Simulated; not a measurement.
# Te on Ta(110), shortbridge start, 2x2 cell: work function, bands and core levels

What would XPS and UPS show for Te on Ta(110), shortbridge start, 2x2 cell?

Calculated with an electronic-structure code; DFT, PBE, plane-wave PAW, default files, scalar-relativistic.

### Step 1. The structure

The cell holds 4 atoms: 4 Ta. Its edges and angles: a = 3.310 Å, b = 2.867 Å, c = 22.022 Å, α = 90.0°, β = 90.0°, γ = 54.7°. It derives from Ta. Vacuum lies along c.

### Step 2. The clean face

The clean face is the reference for what the added atoms change.

The input, input.yaml:

```yaml
crystal:
  lattice:
    - [3.31, 0.0, 0.0]
    - [1.655, 2.3405234457, 0.0]
    - [0.0, 0.0, 22.0215703372]
  atoms:
    - { symbol: Ta, position: [0.0, 0.0, 0.659424833] }
    - { symbol: Ta, position: [0.5, 0.0, 0.553141611] }
    - { symbol: Ta, position: [0.0, 0.0, 0.446858389] }
    - { symbol: Ta, position: [0.5, 0.0, 0.340575167] }
kpoints:
  mp_grid: { grid: [16, 16, 1] }
scf:
  occupations: { method: fermi_dirac, width: 0.05 }
  n_extra_bands: 12
hamiltonian:
  xc: pbe
  pseudopotentials: { kind: paw }
output:
  forces: true
  write_potential: true
  volumetric_format: []
  dos:
    projected: true
    de: 0.05
    e_range: [-30, 12]
    method: { smearing: { sigma: 0.1, scheme: gaussian } }
efield:
  axis: 3
  dipole_correction: true
relax:
  f_tol: 0.03
  max_steps: 50
  constraints: [{ sites: [2, 3] }]
```

On the command line:

```console
> dft run input.yaml --threads 8 --pin off --max-ram 20480MiB --backend cpu --events-out ev --progress --plain --runs-dir out
```

Numbers of over 12 decimals in the logs are rounded to 6 here.

What it wrote:

```text
scf.n_extra_bands = 12 over 26 filled bands (N_el = 52.0): the run solves 38 bands
Engine: dft, aarch64-unknown-linux-gnu
Pseudopotentials: kind: paw
Pseudopotential: Ta, paw, valence charge 13, recommended cutoff 420 eV (normal), Ta.paw
Functional definition: PBE
  parameter kappa = 0.804
  parameter beta = 0.066725
  exchange = pbe_x(kappa = kappa, mu = beta*pi^2/3)
  correlation = pbe_c(beta = beta)
Crystal: 4 atoms, lattice volume = 170.604 Å³
Basis set: ecut = 420 eV, 3347 PW (Γ), exchange–correlation on 48×40×300 points (8 copies of the dense FFT grid, shifted against one another)
Bands: 38, of which v1, the nominal top of the filled ones, is band 26 counted from 1 (25 counted from 0)
Symmetry: 4 space group operations
k-points: 73 of 256
Non-local potential: Ta, projectors of the file, l = 0: 3, l = 1: 2, l = 2: 2, l = 3: 1
PAW form: soft (Blöchl's): semilocal exchange-correlation on the pseudo side does not see the compensation charge
PAW one-centre angular grid: Ta, 590 points (default); XC on 64 Gauss nodes
Initial density: superposition of atomic densities (neutral atoms: chi_scale 0, normalization atom), corrected by the library's trained network
Initial wavefunctions: pseudopotential atomic-orbital guess
Functional: x = pbe(κ = 0.804, μ = 0.219515), c = pbe(β = 0.066725)
SCF iter   1: F=—  HF=-39726.741260 eV  |F-HF|=—  |Δ(HF+E_count)|=         —  Δρ=5.89e-3  dr2=1.22e0  ethr=1.77e-3  p=0.000 e·Å  D=1.55e-13 V/Å  ΔV_dip=-0.00 eV  dr2_dipole=2.81e-6  V_vac-E_F(+/−)=5.02/5.02 eV  ⟨swp⟩=6.7  Hψ=12199  notcnv=0  defer=47
efield: sawtooth ramp at fractional position 0.9500 (placed from the atoms, in the widest stretch of the axis that holds none; the zero of the levels goes with the place), width 0.1000; the density the first Hamiltonian is built on has a dipole p = 0.000 e·Å; the dipole correction subtracts the counter field D = 1.55e-13 V/Å, which shifts the + side's vacuum level by -0.00 eV against the − side's; the planar-averaged density in the ramp window peaks in size at 4.4e-5 e/Å³
preconditioner: auto → LDOS  [metal: Δε(μ)=0.021 eV  Ē_g=5.208 eV  σ=0.050 eV  W_gap=0.10  n_scr=14 (ndim 8)  ℏωp=12.7 eV  f_vac=0.489  D(μ)=5.66/eV (n_scr^D=36)  β→1.0]
SCF iter   2: F=—  HF=-39726.702351 eV  |F-HF|=—  |Δ(HF+E_count)|=   3.89e-2  Δρ=1.70e-3  dr2=9.06e-3  ethr=1.77e-3  p=0.000 e·Å  D=5.84e-6 V/Å  ΔV_dip=-0.00 eV  dr2_dipole=1.32e-6  V_vac-E_F(+/−)=4.85/4.85 eV  ⟨swp⟩=1.0  Hψ=3362  notcnv=0  defer=119
SCF iter   3: F=—  HF=-39726.702121 eV  |F-HF|=—  |Δ(HF+E_count)|=   2.30e-4  Δρ=5.26e-4  dr2=2.55e-3  ethr=1.74e-5  p=-0.000 e·Å  D=-3.84e-7 V/Å  ΔV_dip=0.00 eV  dr2_dipole=7.77e-8  V_vac-E_F(+/−)=4.87/4.87 eV  ⟨swp⟩=2.9  Hψ=5469  notcnv=0  defer=279
SCF iter   4: F=—  HF=-39726.702024 eV  |F-HF|=—  |Δ(HF+E_count)|=   9.71e-5  Δρ=1.36e-4  dr2=1.07e-4  ethr=4.90e-6  p=0.000 e·Å  D=2.06e-6 V/Å  ΔV_dip=-0.00 eV  dr2_dipole=4.62e-12  V_vac-E_F(+/−)=4.86/4.86 eV  ⟨swp⟩=2.4  Hψ=3582  notcnv=0  defer=279
iter 5 did not close the SCF: its close was put off for the readings that it lacked (scf_convergence_deferred on its scf_iter line)
SCF iter   5: F=-39726.702034 eV  HF=-39726.702033 eV  |F-HF|=8.39e-7  |Δ(HF+E_count)|=   8.87e-6  Δρ=3.38e-5  dr2=3.20e-6  ethr=2.06e-7  p=0.000 e·Å  D=1.15e-6 V/Å  ΔV_dip=-0.00 eV  dr2_dipole=4.31e-11  V_vac-E_F(+/−)=4.85/4.85 eV  ⟨swp⟩=2.2  Hψ=3361  notcnv=0  defer=279
SCF iter   6: F=-39726.702035 eV  HF=-39726.702035 eV  |F-HF|=1.40e-7  |Δ(HF+E_count)|=   2.24e-6  Δρ=1.28e-5  dr2=6.57e-7  ethr=6.16e-9  p=0.000 e·Å  D=6.26e-7 V/Å  ΔV_dip=-0.00 eV  dr2_dipole=1.75e-11  V_vac-E_F(+/−)=4.85/4.85 eV  ⟨swp⟩=15.2  Hψ=24250  notcnv=0
SCF 1 converged in 6 iterations: F = -39726.702035 eV  dr2 = 6.57e-7
  greatest PAW one-centre occupation: 0.999 electrons in one spin orbital (limit 2), on the Ta atom at site 3 (counted from 0), in its partial waves of l = 0
relax step   1: F+E_penalty+E_count = -39726.70203505 eV  Δ(F+E_penalty+E_count) = +0.000e0 eV  max|allowed force component| = 4.476e-1 eV/Å  Δτ_max = 0.0000 Å  (6 SCF iters, dr2 threshold 2.25e-5 eV, accepted)
Initial density: handed on by an earlier stage of this run
Initial wavefunctions: those handed on with the density
iter 1 solved again at ethr=2.35e-3 eV; its pass at ethr=3.10e-3 eV (dr2=1.22e0 eV) is discarded
SCF iter   1: F=—  HF=-39726.781907 eV  |F-HF|=—  |Δ(HF+E_count)|=         —  Δρ=1.08e-2  dr2=1.17e0  ethr=2.35e-3  p=0.000 e·Å  D=4.40e-7 V/Å  ΔV_dip=-0.00 eV  dr2_dipole=4.43e-3  V_vac-E_F(+/−)=4.89/4.89 eV  ⟨swp⟩=1.0  Hψ=10552  notcnv=0  defer=236
efield: sawtooth ramp at fractional position 0.9500 (handed on by an earlier solve), width 0.1000; the density the first Hamiltonian is built on has a dipole p = 0.000 e·Å; the dipole correction subtracts the counter field D = 4.40e-7 V/Å, which shifts the + side's vacuum level by -0.00 eV against the − side's; the planar-averaged density in the ramp window peaks in size at 1.8e-5 e/Å³
preconditioner: auto → LDOS  [metal: Δε(μ)=0.003 eV  Ē_g=5.351 eV  σ=0.050 eV  W_gap=0.02  n_scr=14 (ndim 8)  ℏωp=12.7 eV  f_vac=0.497  D(μ)=5.15/eV (n_scr^D=20)  β→1.0]
SCF iter   2: F=—  HF=-39726.719536 eV  |F-HF|=—  |Δ(HF+E_count)|=   6.24e-2  Δρ=6.41e-3  dr2=3.17e-1  ethr=2.25e-3  p=0.015 e·Å  D=1.55e-2 V/Å  ΔV_dip=-0.34 eV  dr2_dipole=1.94e-3  V_vac-E_F(+/−)=4.50/4.84 eV  ⟨swp⟩=2.9  Hψ=4149  notcnv=0  defer=236
SCF iter   3: F=—  HF=-39726.683835 eV  |F-HF|=—  |Δ(HF+E_count)|=   3.57e-2  Δρ=1.89e-3  dr2=2.57e-2  ethr=6.10e-4  p=0.007 e·Å  D=6.93e-3 V/Å  ΔV_dip=-0.15 eV  dr2_dipole=1.18e-3  V_vac-E_F(+/−)=4.71/4.86 eV  ⟨swp⟩=3.2  Hψ=5026  notcnv=0  defer=265
SCF iter   4: F=—  HF=-39726.680059 eV  |F-HF|=—  |Δ(HF+E_count)|=   3.78e-3  Δρ=4.25e-4  dr2=6.83e-4  ethr=4.94e-5  p=0.007 e·Å  D=7.51e-3 V/Å  ΔV_dip=-0.17 eV  dr2_dipole=3.01e-5  V_vac-E_F(+/−)=4.70/4.86 eV  ⟨swp⟩=2.7  Hψ=4707  notcnv=0  defer=268
SCF iter   5: F=—  HF=-39726.680083 eV  |F-HF|=—  |Δ(HF+E_count)|=   2.44e-5  Δρ=1.24e-4  dr2=8.34e-5  ethr=1.31e-6  p=0.007 e·Å  D=7.48e-3 V/Å  ΔV_dip=-0.16 eV  dr2_dipole=1.08e-5  V_vac-E_F(+/−)=4.70/4.86 eV  ⟨swp⟩=2.2  Hψ=3340  notcnv=0  defer=268
SCF iter   6: F=—  HF=-39726.680099 eV  |F-HF|=—  |Δ(HF+E_count)|=   1.58e-5  Δρ=3.85e-5  dr2=1.88e-5  ethr=2.41e-8  p=0.007 e·Å  D=7.30e-3 V/Å  ΔV_dip=-0.16 eV  dr2_dipole=6.77e-6  V_vac-E_F(+/−)=4.70/4.86 eV  ⟨swp⟩=19.3  Hψ=25526  notcnv=0
SCF iter   7: F=-39726.680101 eV  HF=-39726.680102 eV  |F-HF|=9.11e-7  |Δ(HF+E_count)|=   2.76e-6  Δρ=1.30e-5  dr2=1.50e-6  ethr=2.41e-8  p=0.007 e·Å  D=7.23e-3 V/Å  ΔV_dip=-0.16 eV  dr2_dipole=4.41e-8  V_vac-E_F(+/−)=4.70/4.86 eV  ⟨swp⟩=12.6  Hψ=20716  notcnv=0
SCF 2 converged in 7 iterations: F = -39726.680101 eV  dr2 = 1.50e-6
  greatest PAW one-centre occupation: 1.000 electrons in one spin orbital (limit 2), on the Ta atom at site 0 (counted from 0), in its partial waves of l = 0
relax step   2: F+E_penalty+E_count = -39726.68010082 eV  Δ(F+E_penalty+E_count) = +2.193e-2 eV  max|allowed force component| = 8.236e-1 eV/Å  Δτ_max = 0.1931 Å  (7 SCF iters, dr2 threshold 1.25e-5 eV, rejected (line search))
iter 1 solved again at ethr=7.51e-4 eV; its pass at ethr=3.10e-3 eV (dr2=3.90e-1 eV) is discarded
SCF iter   1: F=—  HF=-39726.755646 eV  |F-HF|=—  |Δ(HF+E_count)|=         —  Δρ=5.79e-3  dr2=3.75e-1  ethr=7.51e-4  p=0.007 e·Å  D=7.23e-3 V/Å  ΔV_dip=-0.16 eV  dr2_dipole=4.91e-4  V_vac-E_F(+/−)=4.68/4.84 eV  ⟨swp⟩=1.2  Hψ=9241  notcnv=0  defer=265
efield: sawtooth ramp at fractional position 0.9500 (handed on by an earlier solve), width 0.1000; the density the first Hamiltonian is built on has a dipole p = 0.007 e·Å; the dipole correction subtracts the counter field D = 7.23e-3 V/Å, which shifts the + side's vacuum level by -0.16 eV against the − side's; the planar-averaged density in the ramp window peaks in size at 9.4e-6 e/Å³
preconditioner: auto → LDOS  [metal: Δε(μ)=0.025 eV  Ē_g=5.245 eV  σ=0.050 eV  W_gap=0.12  n_scr=14 (ndim 8)  ℏωp=12.7 eV  f_vac=0.493  D(μ)=5.25/eV (n_scr^D=28)  β→1.0]
SCF iter   2: F=—  HF=-39726.734565 eV  |F-HF|=—  |Δ(HF+E_count)|=   2.11e-2  Δρ=3.31e-3  dr2=7.10e-2  ethr=7.21e-4  p=-0.003 e·Å  D=-2.66e-3 V/Å  ΔV_dip=0.06 eV  dr2_dipole=9.61e-3  V_vac-E_F(+/−)=4.92/4.86 eV  ⟨swp⟩=2.8  Hψ=3966  notcnv=0  defer=266
SCF iter   3: F=—  HF=-39726.725568 eV  |F-HF|=—  |Δ(HF+E_count)|=   9.00e-3  Δρ=1.04e-3  dr2=8.95e-3  ethr=1.37e-4  p=0.003 e·Å  D=3.09e-3 V/Å  ΔV_dip=-0.07 eV  dr2_dipole=6.76e-4  V_vac-E_F(+/−)=4.79/4.86 eV  ⟨swp⟩=2.5  Hψ=4672  notcnv=0  defer=270
SCF iter   4: F=—  HF=-39726.724443 eV  |F-HF|=—  |Δ(HF+E_count)|=   1.12e-3  Δρ=2.44e-4  dr2=4.43e-4  ethr=1.72e-5  p=0.003 e·Å  D=2.69e-3 V/Å  ΔV_dip=-0.06 eV  dr2_dipole=9.94e-5  V_vac-E_F(+/−)=4.80/4.86 eV  ⟨swp⟩=2.1  Hψ=3340  notcnv=0  defer=270
SCF iter   5: F=—  HF=-39726.724440 eV  |F-HF|=—  |Δ(HF+E_count)|=   2.94e-6  Δρ=8.28e-5  dr2=4.48e-5  ethr=8.52e-7  p=0.003 e·Å  D=2.77e-3 V/Å  ΔV_dip=-0.06 eV  dr2_dipole=2.73e-6  V_vac-E_F(+/−)=4.80/4.86 eV  ⟨swp⟩=2.0  Hψ=3333  notcnv=0  defer=270
SCF iter   6: F=—  HF=-39726.724334 eV  |F-HF|=—  |Δ(HF+E_count)|=   1.07e-4  Δρ=1.98e-5  dr2=1.98e-6  ethr=8.62e-8  p=0.003 e·Å  D=2.92e-3 V/Å  ΔV_dip=-0.06 eV  dr2_dipole=5.16e-7  V_vac-E_F(+/−)=4.80/4.86 eV  ⟨swp⟩=2.0  Hψ=3535  notcnv=0  defer=270
SCF iter   7: F=—  HF=-39726.724334 eV  |F-HF|=—  |Δ(HF+E_count)|=   3.79e-7  Δρ=5.95e-6  dr2=1.71e-7  ethr=3.81e-9  p=0.003 e·Å  D=2.96e-3 V/Å  ΔV_dip=-0.07 eV  dr2_dipole=7.07e-9  V_vac-E_F(+/−)=4.80/4.86 eV  ⟨swp⟩=2.5  Hψ=4384  notcnv=0  defer=270
SCF iter   8: F=-39726.724334 eV  HF=-39726.724334 eV  |F-HF|=2.26e-9  |Δ(HF+E_count)|=   8.52e-8  Δρ=1.67e-6  dr2=1.80e-8  ethr=1.92e-10  p=0.003 e·Å  D=3.00e-3 V/Å  ΔV_dip=-0.07 eV  dr2_dipole=1.92e-11  V_vac-E_F(+/−)=4.79/4.86 eV  ⟨swp⟩=16.5  Hψ=21439  notcnv=0
SCF 3 converged in 8 iterations: F = -39726.724334 eV  dr2 = 1.80e-8
relax step   3: F+E_penalty+E_count = -39726.72433416 eV  Δ(F+E_penalty+E_count) = -2.230e-2 eV  max|allowed force component| = 2.027e-2 eV/Å  Δτ_max = 0.0955 Å  (8 SCF iters, accepted)
NSCF: frozen V_eff on 73 k-points
the band table was solved once a step of the walk had ended and its energy, with any forces and stress, was formed, with the checks that follow a solve (13878 applications of the Hamiltonian). They found nothing against the state; the energy, forces and stress were not computed again (output.eigenvalues in the input reference)
WARN: The output density's exchange-correlation potential varies sharply where the density is thin. Do not read a vacuum level from v_tot or v_xc, or from such a field of the output density. On a cell that repeats whose density bears no net charge and no dipole along the vacuum's axis use v_es (v_loc + v_h of the components); under efield.dipole_correction with no amplitude use v_es + v_field, which holds any externa [...]
SCF converged after 8 iterations
Free energy (F): -39726.724334 eV
Harris-Foulkes:  -39726.724334 eV  (|F-HF|=2.26e-9)
Internal energy: -39726.681452 eV  (E = F + TS)
E sigma→0 (E₀):  -39726.702893 eV
Entropy (-TS):   -0.042882 eV (-10.721 meV/atom)
Fermi energy:    5.290179 eV
Dipole field:    D = 0.002992 V/Å  (p = 0.002821 e·Å, saw-weighted, corrected)
Work function:   Φ+ = 4.7948 eV   Φ− = 4.8607 eV
Levels:          The Fermi level and band energies are counted from a zero that moves with the ramp; work functions are not
--- Per-component energies (eV) ---
  E_band       = -1113.534407
  E_kinetic    = 1457.861146
  E_local      = -42247.429458  (includes V_loc(G=0)·N_el)
  E_nonlocal   = 59.619798
  E_hartree    = 20439.310104
  E_xc         = -870.177074
  E_vxc        = -811.295176  (∫ρ·V_xc dr)
  E_paw        = -33585.911834  (= ΣΔE_a)
  E_vpaw       = -450.894263  (= ΣTr[D̂ρ^β])
  E_aug_tail   = 0.000572  (compensation charges beyond the density's cutoff)
  E_efield     = 0.000004  (sawtooth field / dipole correction)
  E_vefield    = 0.003661  (∫n·V_field dr)
  E_ewald      = 15020.045289
  E_smearing   = -0.042882  (= −TS)
  E_closure    = -0.000000  (closes the sum)
  Σ components = -39726.724334   (vs F -39726.724334, Δ=0.00e0)
--- Forces (eV/Å), atoms counted from 1 ---
  atom   1  Ta     0.00000000     0.00000000     0.02027361
  atom   2  Ta     0.00000000    -0.00000000    -0.01148236
  atom   3  Ta     0.00000000    -0.00000000    -0.46748641
  atom   4  Ta     0.00000000     0.00000000     0.45872240
  max |Σ_I F_I| component: 2.72e-5 eV/Å
--- Band table (eV; the first three rows and the last of 73) ---
  k-point 0: bands = [... 22 lower, 4.7882, 5.0032, 5.1144, 5.6802, 5.7221, 5.8677, 6.3114, 6.5660, ... 8 higher]
  k-point 1: bands = [... 22 lower, 4.7965, 5.1463, 5.1564, 5.6066, 5.8198, 5.8825, 6.2195, 6.2712, ... 8 higher]
  k-point 2: bands = [... 22 lower, 4.8581, 5.0399, 5.3916, 5.5289, 5.6027, 5.9124, 6.0532, 6.3325, ... 8 higher]
  k-point 72: bands = [... 22 lower, 4.0229, 4.4821, 4.5083, 4.6812, 5.4757, 5.5239, 5.7528, 7.5447, ... 8 higher]
--- Relaxed structure (3 steps of the walk, 2 accepted, 0 SCFs on fresh bases) ---
  F+E_penalty+E_count = -39726.72433416 eV   max|allowed force component| = 2.027e-2 eV/Å
  atoms:
    - { symbol: Ta, position: [1.1327939263037933e-18, -2.2655878526075866e-18, 0.655087] }
    - { symbol: Ta, position: [0.5, 0, 0.553215] }
    - { symbol: Ta, position: [0.0, 0.0, 0.446858389] }
    - { symbol: Ta, position: [0.5, 0.0, 0.340575167] }
```

Run time: 18 s. Hardware: 8 threads of Arm Neoverse V1, shared host; peak memory 0.85 GiB.

Relaxation path:

```tsv
step	energy less that of the first step (eV)	largest force component (eV/Å)
1	0.0000	0.4476
2	0.0219	0.8236
3	-0.0223	0.0203
```

Relaxation step 2 was tried and not accepted.

The run keeps the 4 symmetry operations that it works with, so distortions that break them were not tested.

The atoms that moved most (Å):

```tsv
atom	dx	dy	dz	length
Ta1	0.000	0.000	-0.096	0.096
```

The relaxed structure:

```cif
data_structure
_symmetry_space_group_name_H-M 'P 1'
_symmetry_Int_Tables_number 1
_cell_length_a 3.3100
_cell_length_b 2.8665
_cell_length_c 22.0216
_cell_angle_alpha 90.000
_cell_angle_beta 90.000
_cell_angle_gamma 54.736
_cell_volume 170.60
loop_
_atom_site_label
_atom_site_type_symbol
_atom_site_fract_x
_atom_site_fract_y
_atom_site_fract_z
_atom_site_occupancy
Ta1 Ta 0.00000 0.00000 0.65509 1
Ta2 Ta 0.50000 0.00000 0.55322 1
Ta3 Ta 0.00000 0.00000 0.44686 1
Ta4 Ta 0.50000 0.00000 0.34058 1
```

Numbers from this step:

* free energy: -39726.7243 eV
* energy at zero smearing: -39726.7029 eV
* smearing term TS: 0.04288 eV
* Fermi energy: 5.290 eV
* symmetry operations: 4
* zero of energy: Fermi level
* share of occupied states in no projected shell: 0.018 of the occupied states in the window
* DOS at the Fermi level: 5.109 states/eV/cell
* work function, upper face: 4.795 eV
* work function, lower face: 4.861 eV

This run's widths, added to any smearing of the DOS itself: Gaussian 0.35 eV, Lorentzian 0.1 eV plus 0.08 an eV of depth. Intensity against binding energy, zero at the Fermi level; values in % of the maximum within 13 eV:

```tsv
binding energy (eV)	21.2 eV	60 eV	1486.7 eV	5414.7 eV	9251.7 eV
-1.0	1.82	1.85	1.85	1.91	2.01
-0.5	4.16	4.25	4.23	4.36	4.57
0.0	46.4	47.6	47.2	48.8	51.3
0.5	90.4	93.7	91.1	93.4	96.8
1.0	95.7	97.0	95.8	96.4	97.2
1.5	84.9	84.7	84.7	84.4	84.1
2.0	37.7	38.3	37.7	38.1	38.8
2.5	41.8	41.7	42.8	44.3	46.7
3.0	46.8	46.6	48.6	51.6	56.3
3.5	33.0	33.2	35.4	39.3	45.5
4.0	21.3	21.3	24.1	28.4	35.3
4.5	10.3	10.5	12.8	16.8	23.1
5.0	4.67	4.90	6.72	10.0	15.1
5.5	2.42	2.62	4.09	6.75	10.9
6.0	1.48	1.65	2.88	5.12	8.58
6.5	0.931	1.06	1.94	3.55	6.05
7.0	0.628	0.714	1.35	2.49	4.25
7.5	0.462	0.511	0.873	1.53	2.54
8.0	0.360	0.380	0.530	0.801	1.22
8.5	0.293	0.304	0.384	0.529	0.755
9.0	0.245	0.252	0.304	0.400	0.549
```

Maxima picked by a test of local sharpness, so broad peaks and shoulders can be missing; peaks within 0.45 eV of a curve's cut are left out. Valence peaks, by row:

```tsv
photon energy (eV)	binding energy (eV)	height (% of the maximum within 13 eV)	main shell	its share (%)
21.2	2.9	47.75	Ta 5d	99.73
21.2	1.25	100	Ta 5d	99.74
60	2.9	47.44	Ta 5d	99.3
60	1.2	100	Ta 5d	99.8
1487	2.9	49.49	Ta 5d	95.39
1487	1.25	100	Ta 5d	98.98
5415	2.9	52.23	Ta 5d	88.82
5415	1.2	100	Ta 5d	97.3
9252	2.95	56.69	Ta 5d	79.31
9252	1.2	100	Ta 5d	94.93
9252	0.4	97.33	Ta 5d	86.91
```

From the Fermi level. Planar mean, electrostatic potential against z:

```tsv
z (Å)	planar mean, electrostatic potential (eV)
0.0	4.83
0.5	4.84
1.0	4.86
1.5	4.86
2.0	4.86
2.5	4.86
3.0	4.86
3.5	4.85
4.0	4.84
4.5	4.79
5.0	4.64
5.5	4.14
6.0	2.65
6.5	-1.84
7.0	-12.1
7.5	-19.6
8.0	-11.7
8.5	-2.15
9.0	-4.31
9.5	-15.2
10.0	-18.4
10.5	-7.85
11.0	-1.29
11.5	-7.33
12.0	-18.1
12.5	-15.8
13.0	-4.99
13.5	-3.41
14.0	-13.4
14.5	-19.4
15.0	-10.4
15.5	-0.857
16.0	2.94
16.5	4.19
17.0	4.61
17.5	4.74
18.0	4.78
18.5	4.79
19.0	4.79
19.5	4.79
20.0	4.79
20.5	4.80
21.0	4.80
21.5	4.81
```

The spectra weight each projected shell by its atomic cross section (Dirac–Hartree–Slater) and angular factor, for linear light with the analyser at 0° from the polarisation. Broadening, on top of any smearing of the DOS itself: a Gaussian of 0.35 eV and a Lorentzian of 0.1 eV plus 0.08 times the binding energy (full widths), Fermi edge at 77 K. Each atom is damped by exp[−depth/(λ cos θ)], θ = 45° from the normal, λ from the universal curve. The files freeze Ta 4f, so the spectra stop above those lines. Curves are cut 10 eV under the photon energy, above any shell that the free atom's threshold puts out of reach, or at the lower edge of the window: 9.2 eV at 21.2 eV, 9.2 eV at 60 eV, 9.2 eV at 1486.7 eV, 9.2 eV at 5414.7 eV and 9.2 eV at 9251.7 eV. Dipole terms alone, which is rough above 3 keV; no background, satellites or final-state effects.

How the area divides among the shells (%):

```tsv
shell	21.2 eV	60 eV	1486.7 eV	5414.7 eV	9251.7 eV
Ta 6s	0.0	0.7	4.8	11.6	20.6
Ta 5d	99.6	99.2	94.9	87.8	78.4
```

Cross sections used, in Mb an electron:

```tsv
shell	21.2 eV	60 eV	1486.7 eV	5414.7 eV	9251.7 eV
Ta 6s	0.025	0.013	2.3e-4	2.4e-5	8.5e-6
Ta 5d	5.2	0.43	0.0012	5.2e-5	1.0e-5
```

At the Fermi level the DOS is 5.11 states/eV a cell, and on the broadened curves Ta 5d holds 84 % of the total there.

[end of part 1 of 6]

[Logs are printed without paths, hosts, clocks, repeated set-up lines and the standing remarks that a program may print on its own settings, such as how far it seeks lower states.]

[Hosts, paths, dates, database ids (printed as entryN), source tags and the programs' standing remarks are cut or masked in the printed files.]

[Maps of the electrostatic potential energy from the program leave out the sawtooth potential of an applied field or a dipole correction, so their vacuum need not be flat; work functions include it.]
